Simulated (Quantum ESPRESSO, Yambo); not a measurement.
Two runs on PtS2 (1T monolayer).

The cell holds 3 atoms: 1 Pt and 2 S. Cell: a = 3.574 Å, b = 3.574 Å, c = 15.000 Å, α = 90.0°, β = 90.0°, γ = 120.0°. It derives from  ([{'formula': 'PtS2', 'spacegroup': 164, 'source': 'prototype of the bulk crystal'}]). Vacuum lies along c.

```xyz
3
Lattice="3.5735 0.0000 0.0000 -1.7868 3.0948 0.0000 0.0000 0.0000 15.0000" Properties=species:S:1:pos:R:3
Pt    0.0000    0.0000    7.5000
S     0.0000    2.0632    8.7279
S     1.7868    1.0316    6.2721
```

The structure was relaxed with PBE. The runs that relaxed it are not among those shown.

The first (Yambo, G0W0 on PBE with spin-orbit coupling, norm-conserving files, 6×6×1 mesh, 124 bands, screening to 74.8 eV, Godby-Needs plasmon pole) moved the gap on the mesh from 1.99 eV to 3.23 eV.

Q: What gap does the second give (Yambo, G0W0 on PBE with spin-orbit coupling, norm-conserving files, 6×6×1 mesh, 124 bands, screening to 74.8 eV, Godby-Needs plasmon pole)?

3.23 eV, that is +0.00 eV from the first. 

A denser mesh or path gives a starting gap of 1.74 eV: the GW mesh misses a band edge, so its gaps are not the fundamental one.

With d states at the gap, one-shot GW leans hard on its start.

Measured cost of this study's runs, whether or not they are used above (PBE, spin-orbit, PtS2, 3 atoms, cutoff 76 Ry), on shared hosts:

| program | run | k-mesh | bands | hardware | wall time |
| --- | --- | --- | --- | --- | --- |
| Quantum ESPRESSO's pw.x | SCF | 12×12×1 | – | 8 MPI ranks of Arm Neoverse V2 | 61 s |
| Quantum ESPRESSO's pw.x | states at fixed density | 6×6×1 | 124 | 8 MPI ranks of Arm Neoverse V2 | 40 s |

Each time is that of one step. Some steps read the files of earlier runs, which need not all be listed here.

[Paths, hosts, dates, memory and timing lines, banners, echoed tables and standing remarks are left out of the program output.]

[Logs are printed without paths, hosts, clocks, repeated set-up lines and the standing remarks that a program may print on its own settings, such as how far it seeks lower states.]

[Runs of the session that timed out or met a known fault of the program may be left out.]

[Hosts, paths, dates, database ids (printed as entryN), source tags and the programs' standing remarks are cut or masked in the printed files.]

[This study's Quantum ESPRESSO runs used version 7.5.]
